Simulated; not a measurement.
## What other settings do to the phonons of CsNaLi2S2 (built on the sites of a database entry of NaLiS)

Aim: a phonon run on CsNaLi2S2 (built on the sites of a database entry of NaLiS) at the usual settings, then tests of other inputs against it.

Calculated with an electronic-structure code; DFT LDA, scalar-relativistic, plane waves, PAW.

The structure was built from a prototype and need not be the compound's stable phase.

### Step 1. Starting point

It takes space group P4mm (No. 99, tetragonal). Conventional cell: a = 4.053 Å, b = 4.053 Å, c = 7.903 Å, α = 90.00°, β = 90.00°, γ = 90.00°. Nearest to Cs lie 5 S at 3.35 to 3.48 Å. Nearest to Na lie 4 Li at 2.81 Å and 5 S at 2.90 to 3.14 Å. Nearest to Li lie 4 S at 2.35 to 2.51 Å. Nearest to S lie 4 Li at 2.51 Å and 4 Na at 2.90 Å and 1 Cs at 3.48 Å. S has 4 Li at 2.35 Å and 1 Na at 3.14 Å and 4 Cs at 3.35 Å nearest. Farther neighbours and most contacts between anions are not listed.

Coordinates:

```cif
data_structure
_symmetry_space_group_name_H-M 'P 1'
_symmetry_Int_Tables_number 1
_cell_length_a 4.0525
_cell_length_b 4.0525
_cell_length_c 7.9035
_cell_angle_alpha 90.000
_cell_angle_beta 90.000
_cell_angle_gamma 90.000
_cell_volume 129.80
loop_
_atom_site_label
_atom_site_type_symbol
_atom_site_fract_x
_atom_site_fract_y
_atom_site_fract_z
_atom_site_occupancy
Cs1 Cs 0.50000 0.00000 0.64382 1
Na2 Na 0.00000 0.50000 0.26029 1
Li3 Li 0.50000 0.50000 0.01475 1
Li4 Li 0.00000 0.00000 0.01475 1
S5 S 0.50000 0.00000 0.20304 1
S6 S 0.00000 0.50000 0.86334 1
```

### Step 2. Modes at Γ

The cell comes from relaxations at this level that are not shown. The zone centre comes first: it holds the modes that light can see, as far as symmetry allows. The response to a homogeneous field gives the Born charges and the dielectric tensor.

Input file input.yaml:

```yaml
crystal:
  lattice:
    - [4.0525419728, 0.0, 0.0]
    - [0.0, 4.0525419728, 0.0]
    - [0.0, 0.0, 7.9034568382]
  atoms:
    - { symbol: Cs, position: [0.5, 0.0, 0.6438186812] }
    - { symbol: Na, position: [0.0, 0.5, 0.2602925597] }
    - { symbol: Li, position: [0.5, 0.5, 0.0147522225] }
    - { symbol: Li, position: [0.0, 0.0, 0.0147522225] }
    - { symbol: S, position: [0.5, 0.0, 0.2030394218] }
    - { symbol: S, position: [0.0, 0.5, 0.863344892] }
kpoints:
  mp_grid: { grid: [8, 8, 4] }
hamiltonian:
  xc: lda
scf:
  occupations: { method: fixed }
output:
  eigenvalues: true
phonons:
  method: dfpt
  dielectric: true
  rigid_motions: translations
```

On the command line:

```bash
$ dft run input.yaml --threads 8 --pin off --max-ram 14336MiB --backend cpu --events-out ev --progress --plain --runs-dir out
```

Numbers of over 12 decimals in the logs are rounded to 6 here.

Output:

```text
Engine: dft, aarch64-unknown-linux-gnu
Pseudopotentials: kind: paw
Pseudopotential: Cs, paw, valence charge 9, recommended cutoff 420 eV (normal), Cs.paw
Pseudopotential: Na, paw, valence charge 9, recommended cutoff 420 eV (normal), Na.paw
Pseudopotential: Li, paw, valence charge 3, recommended cutoff 420 eV (normal), Li.paw
Pseudopotential: S, paw, valence charge 6, recommended cutoff 420 eV (normal), S.paw
Functional definition: SPW92
  exchange = slater_x
  correlation = pw_c
Crystal: 6 atoms, lattice volume = 129.799 Å³
Basis set: ecut = 420 eV, 2523 PW (Γ), exchange–correlation on 60×60×108 points (8 copies of the dense FFT grid, shifted against one another)
Bands: 24, of which v1, the nominal top of the filled ones, is band 18 counted from 1 (17 counted from 0)
Symmetry: 8 space group operations
k-points: 132 of 256 (irreducible under 1 space group operation, time reversal used)
Non-local potential: Cs, projectors of the file, l = 0: 3, l = 1: 2, l = 2: 2, l = 3: 2
Non-local potential: Na, projectors of the file, l = 0: 3, l = 1: 2, l = 2: 1
Non-local potential: Li, projectors of the file, l = 0: 3, l = 1: 2, l = 2: 1
Non-local potential: S, projectors of the file, l = 0: 2, l = 1: 2, l = 2: 2
PAW form: soft (Blöchl's): semilocal exchange-correlation on the pseudo side does not see the compensation charge
PAW frozen core: Cs, regenerated for the run's functional, and the local potential with it (the file was generated under x = pbe(κ = 0.804, μ = 0.219515), c = pbe(β = 0.066725))
PAW frozen core: Na, regenerated for the run's functional, and the local potential with it (the file was generated under x = pbe(κ = 0.804, μ = 0.219515), c = pbe(β = 0.066725))
PAW frozen core: S, regenerated for the run's functional, and the local potential with it (the file was generated under x = pbe(κ = 0.804, μ = 0.219515), c = pbe(β = 0.066725))
PAW one-centre angular grid: Cs, 194 points (default); XC on 64 Gauss nodes
PAW one-centre angular grid: Na, 110 points (default); XC on 64 Gauss nodes
PAW one-centre angular grid: Li, 110 points (default); XC on 64 Gauss nodes
PAW one-centre angular grid: S, 110 points (default); XC on 64 Gauss nodes
Initial density: superposition of atomic densities (neutral atoms: chi_scale 0, normalization atom), corrected by the library's trained network
Initial wavefunctions: pseudopotential atomic-orbital guess
Functional: x = slater, c = lda
SCF iter   1: F=—  HF=-9121.364767 eV  |F-HF|=—  |Δ(HF+E_count)|=         —  Δρ=5.87e-3  dr2=4.46e-2  ethr=1.77e-3  ⟨swp⟩=4.9  Hψ=13921  notcnv=0  defer=491
preconditioner: auto → Resta (q_TF=auto, 2.203 Å⁻¹)  ε∞=3.5  [insulator: Δε(μ)=2.072 eV  Ē_g=9.749 eV  n_scr=20 (ndim 8)  ℏωp=15.3 eV  f_vac=0.057  ε∞_Penn≈3.5]
SCF iter   2: F=—  HF=-9121.343211 eV  |F-HF|=—  |Δ(HF+E_count)|=   2.16e-2  Δρ=2.52e-3  dr2=7.33e-3  ethr=1.24e-4  ⟨swp⟩=2.0  Hψ=6724  notcnv=0  defer=528
SCF iter   3: F=—  HF=-9121.339785 eV  |F-HF|=—  |Δ(HF+E_count)|=   3.43e-3  Δρ=5.75e-4  dr2=4.09e-4  ethr=2.04e-5  ⟨swp⟩=2.0  Hψ=5494  notcnv=0  defer=528
SCF iter   4: F=—  HF=-9121.339705 eV  |F-HF|=—  |Δ(HF+E_count)|=   8.02e-5  Δρ=1.12e-4  dr2=2.55e-5  ethr=1.13e-6  ⟨swp⟩=1.2  Hψ=3475  notcnv=0  defer=522
SCF iter   5: F=—  HF=-9121.339705 eV  |F-HF|=—  |Δ(HF+E_count)|=   2.55e-7  Δρ=3.36e-5  dr2=1.76e-6  ethr=7.08e-8  ⟨swp⟩=2.1  Hψ=4868  notcnv=0  defer=256
SCF iter   6: F=—  HF=-9121.339704 eV  |F-HF|=—  |Δ(HF+E_count)|=   6.53e-7  Δρ=1.06e-5  dr2=2.68e-7  ethr=4.90e-9  ⟨swp⟩=2.0  Hψ=5412  notcnv=0  defer=206
SCF iter   7: F=—  HF=-9121.339704 eV  |F-HF|=—  |Δ(HF+E_count)|=   1.00e-7  Δρ=1.86e-6  dr2=9.57e-9  ethr=7.45e-10  ⟨swp⟩=2.3  Hψ=4318  notcnv=0  defer=206
SCF iter   8: F=—  HF=-9121.339704 eV  |F-HF|=—  |Δ(HF+E_count)|=   6.32e-9  Δρ=7.16e-7  dr2=1.20e-9  ethr=2.66e-11  ⟨swp⟩=2.0  Hψ=4192  notcnv=0  defer=206
SCF iter   9: F=-9121.339704 eV  HF=-9121.339704 eV  |F-HF|=3.09e-11  |Δ(HF+E_count)|=  1.02e-10  Δρ=1.37e-7  dr2=2.95e-11  ethr=1.00e-12  ⟨swp⟩=11.4  Hψ=22093  notcnv=0
SCF 1 converged in 9 iterations: F = -9121.339704 eV  dr2 = 2.95e-11
  greatest PAW one-centre occupation: 1.000 electrons in one spin orbital (limit 2), on the Li atom at site 3 (counted from 0), in its partial waves of l = 0
DFPT response loops at Γ: preconditioner auto → Resta (q_TF=auto, 2.203 Å⁻¹)  ε∞=5.2 (no band partly filled); β = 1.00, the filter's whole step (`scf.mixing.beta` (0.50) is not read by the response loops at its default; to damp them type it under 1.00, their step now; it binds the ground state too); Broyden in place of MSR1
── the response to a field inside a basis, on 8×8×4 k-points: an SCF that follows is theirs, and a resumed run solves both again ──
Bands: 19, of which v1, the nominal top of the filled ones, is band 18 counted from 1 (17 counted from 0)
k-points: 20 of 256 (time reversal used)
Initial density: handed on by an earlier stage of this run
Initial wavefunctions: pseudopotential atomic-orbital guess (no wavefunctions were taken with the density)
Eigensolver: Dense (20 Hₖ)
SCF iter   1: F=—  HF=-9121.335067 eV  |F-HF|=—  |Δ(HF+E_count)|=         —  Δρ=7.81e-5  dr2=1.36e-6  ethr=1.00e-1
preconditioner: auto → Resta (q_TF=auto, 2.203 Å⁻¹)  ε∞=4.9  [insulator: Δε(μ)=2.562 eV  Ē_g=7.784 eV  n_scr=20 (ndim 8)  ℏωp=15.3 eV  f_vac=0.051  ε∞_Penn≈4.9]
SCF iter   2: F=—  HF=-9121.335068 eV  |F-HF|=—  |Δ(HF+E_count)|=   9.19e-7  Δρ=4.12e-5  dr2=4.05e-7  ethr=3.78e-9
SCF iter   3: F=-9121.335069 eV  HF=-9121.335069 eV  |F-HF|=4.98e-10  |Δ(HF+E_count)|=   3.87e-7  Δρ=1.63e-6  dr2=2.72e-9  ethr=1.12e-9
SCF 1 converged in 3 iterations: F = -9121.335069 eV  dr2 = 2.72e-9
DFPT response loops at Γ: preconditioner auto → Resta (q_TF=auto, 2.203 Å⁻¹)  ε∞=4.8 (no band partly filled); β = 1.00, the filter's whole step (`scf.mixing.beta` (0.50) is not read by the response loops at its default; to damp them type it under 1.00, their step now; it binds the ground state too); Broyden in place of MSR1
SCF converged after 9 iterations
Free energy (F): -9121.339704 eV
Harris-Foulkes:  -9121.339704 eV  (|F-HF|=3.09e-11)
Internal energy: -9121.339704 eV  (E = F + TS)
E sigma→0 (E₀):  -9121.339704 eV
Fermi energy:    3.999275 eV
--- Per-component energies (eV) ---
  E_band       = -411.757526
  E_kinetic    = 527.238161
  E_local      = -2167.583272  (includes V_loc(G=0)·N_el)
  E_nonlocal   = 142.142645
  E_hartree    = 784.351591
  E_xc         = -428.756716
  E_vxc        = -384.722342  (∫ρ·V_xc dr)
  E_paw        = -6322.373641  (= ΣΔE_a)
  E_vpaw       = -97.535889  (= ΣTr[D̂ρ^β])
  E_aug_tail   = -0.000004  (compensation charges beyond the density's cutoff)
  E_ewald      = -1657.076309
  E_core_change = 0.717841  (= ΣΔE_core)
  E_smearing   = -0.000000  (= −TS)
  E_closure    = -0.000000  (closes the sum)
  Σ components = -9121.339704   (vs F -9121.339704, Δ=0.00e0)
--- Band table (eV; the first three rows and the last of 132) ---
  k-point 0: bands = [... 14 lower, 2.9353, 3.5113, 3.9091, 3.9091, 6.2117, 7.5125, 7.9587, 9.5706, ... 2 higher]
  k-point 1: bands = [... 14 lower, 2.9033, 3.2750, 3.9553, 3.9553, 6.5735, 7.4976, 8.1240, 9.2647, ... 2 higher]
  k-point 2: bands = [... 14 lower, 2.8737, 3.0426, 3.9993, 3.9993, 7.1182, 7.4832, 7.8054, 9.5239, ... 2 higher]
  k-point 131: bands = [... 14 lower, 2.3966, 2.7907, 2.8088, 2.8088, 7.7510, 8.4560, 8.7005, 8.7005, ... 2 higher]
--- Phonons (Γ-DFPT): 11 representative perturbations + reference, on 132 of 256 k-points (Σ response iterations 35) ---
  k mesh reduced under 1 symmetry operation, with k and −k counted as one. Each operation leaves every solved perturbation unchanged. A smaller set is not considered because the run solves the response to a homogeneous field
  ASR residual: 7.259e-5 → 0.000e0 eV/Å²; symmetrization residual: 4.911e-6 eV/Å²
  ASR residual per site (eV/Å²): 2.66e-5 3.99e-5 9.40e-6 9.40e-6 7.26e-5 3.08e-5
  Γ frequencies (cm⁻¹): 0.00 0.00 0.00 77.90 77.90 114.00 153.86 153.86 154.60 185.47 185.47 223.06 283.55 283.55 338.62 436.15 463.91 463.91
  ε∞ (high-frequency dielectric tensor):
        4.159539     0.000000     0.000000
        0.000000     4.159539     0.000000
        0.000000     0.000000     4.042954
  ε⁰ (static dielectric tensor: ions relaxed, cell fixed):
        8.776620    -0.000000    -0.000000
       -0.000000     8.776620     0.000000
       -0.000000     0.000000     7.744228
  ε⁰ − ε∞ (ionic part):
        4.617081    -0.000000    -0.000000
       -0.000000     4.617081     0.000000
       -0.000000     0.000000     3.701274
  softest optical mode at Γ: 77.90 cm⁻¹; the repairs (sum rule, projections) moved no ω² at Γ by more than (2.02 cm⁻¹)²
  Born effective charges Z* (e; rows j = field, columns β = displacement):
    site 0:
         1.16896    0.00000   -0.00000
         0.00000    1.16896    0.00000
        -0.00000    0.00000    1.34028
    site 1:
         1.18549    0.00000    0.00000
         0.00000    1.18549    0.00000
        -0.00000    0.00000    0.97685
    site 2:
         0.89934    0.00000    0.00000
         0.00000    0.94929    0.00000
        -0.00000    0.00000    0.66616
    site 3:
         0.94929    0.00000    0.00000
         0.00000    0.89934    0.00000
        -0.00000    0.00000    0.66616
    site 4:
        -2.11627    0.00000   -0.00000
         0.00000   -2.11627    0.00000
         0.00000    0.00000   -1.88731
    site 5:
        -2.08681    0.00000    0.00000
         0.00000   -2.08681    0.00000
         0.00000    0.00000   -1.76213
  Z* charge neutrality: 3.069e-3 e pre-enforcement
  solved inside a basis spanned on kpoints, on 8×8×4 k-points, its susceptibility summed on 12×12×6: ε∞ is read to err by 1.1e-2, Z* by 1.2e-2 e (field_mesh: kpoints solves on kpoints); Z* is corrected for what the basis lacks
  optical modes at Γ without the LO–TO term, one row a degenerate level:
      ω (cm⁻¹)  modes    IR ((D/Å)²/amu)
         77.90      2             0.5882
        114.00      1             0.6077
        153.86      2             5.5525
        154.60      1             3.5489
        185.47      2             0.6489
        223.06      1             0.3005
        283.55      2            14.8847
        338.62      1             0.0000
        436.15      1             4.5605
        463.91      2             5.7030
  optical modes at Γ + LO–TO along q̂ = [1.0000, 0.0000, 0.0000]:
      ω (cm⁻¹)  modes    IR ((D/Å)²/amu)
         77.90      1             0.2941
         81.30      1             0.0634
        114.00      1             0.6077
[...]
optical modes at Γ + LO–TO along q̂ = [0.0000, 1.0000, 0.0000]:
      ω (cm⁻¹)  modes    IR ((D/Å)²/amu)
[...]
463.91      1             2.8515
        480.05      1             5.0486
  optical modes at Γ + LO–TO along q̂ = [0.0000, 0.0000, 1.0000]:
      ω (cm⁻¹)  modes    IR ((D/Å)²/amu)
         77.90      2             0.5882
        118.11      1             0.0860
        153.86      2             5.5525
        185.47      2             0.6489
        192.02      1             2.5047
        227.93      1             0.8964
        283.55      2            14.8847
        338.62      1             0.0000
        459.08      1             5.5304
        463.91      2             5.7030
```

It took 83 s on 8 threads of Arm Neoverse V2, shared host; peak memory 2.1 GiB.

This step gave:

```
gap on the k-mesh                                       : 2.212 eV
volume per atom                                         : 21.63 Å³
sum-rule residual before enforcement                    : 7.26e-5 eV/Å²
miss of the charge sum rule                             : 0.003069 e
estimated error of the dielectric tensor                : 0.01121
estimated error of the Born charges                     : 0.01189 e
point group                                             : 4mm
highest optical mode at the zone centre (no LO-TO term) : 463.9 cm⁻¹
lowest optical zone-centre mode                         : 77.9 cm⁻¹
mean high-frequency dielectric constant                 : 4.121
largest Born charge (third of the trace)                : -2.040 e
mean static dielectric constant                         : 8.432
top of the zone-centre spectrum with the field          : 480.1 cm⁻¹
```

Without the LO-TO term. Patterns of degenerate modes are one choice out of their space. The modes at Γ (shares of kinetic energy by element, %):

```csv
mode,frequency (cm⁻¹),symmetry,Cs %,Na %,Li %,S %
1,0.0,acoustic,57,10,6,27
2,0.0,acoustic,57,10,6,27
3,0.0,acoustic,57,10,6,27
4,77.9,E,40,24,5,31
5,77.9,E,40,24,5,31
6,114.0,A1,40,23,3,34
7,153.9,E,1,62,8,28
8,153.9,E,1,62,8,28
9,154.6,A1,2,59,1,38
10,185.5,E,1,3,4,92
11,185.5,E,1,3,4,92
12,223.1,A1,2,7,2,90
13,283.6,E,0,0,86,14
14,283.6,E,0,0,86,14
15,338.6,B1,0,0,100,0
16,436.1,A1,0,1,88,11
17,463.9,E,0,1,92,8
18,463.9,E,0,1,92,8
```

Displacements in mode 5 (77.9 cm⁻¹), the largest set to 1:
```
Cs1  0.01  0.54  0.00
Na2 -0.02 -1.00  0.00
Li3 -0.01 -0.50  0.00
Li4 -0.01 -0.61  0.00
S5  -0.02 -0.87  0.00
S6  -0.01 -0.40  0.00
```

Displacements in mode 12 (223.1 cm⁻¹), the largest set to 1:
```
Cs1  0.00  0.00  0.09
Na2  0.00  0.00 -0.44
Li3  0.00  0.00 -0.29
Li4  0.00  0.00 -0.29
S5   0.00  0.00  1.00
S6   0.00  0.00 -0.93
```

Before it was imposed, the acoustic sum rule was missed by 7.3e-5 eV/Å² and the charge sum rule by 0.0031 e. Small misses are needed for a sound result but don't prove that mesh and cutoff are converged. The lowest optical mode is real, 77.9 cm⁻¹.

(Part 1 of 2 ends here.)

[Logs are printed without paths, hosts, clocks, repeated set-up lines and the standing remarks that a program may print on its own settings, such as how far it seeks lower states.]

[Hosts, paths, dates, database ids (printed as entryN), source tags and the programs' standing remarks are cut or masked in the printed files.]
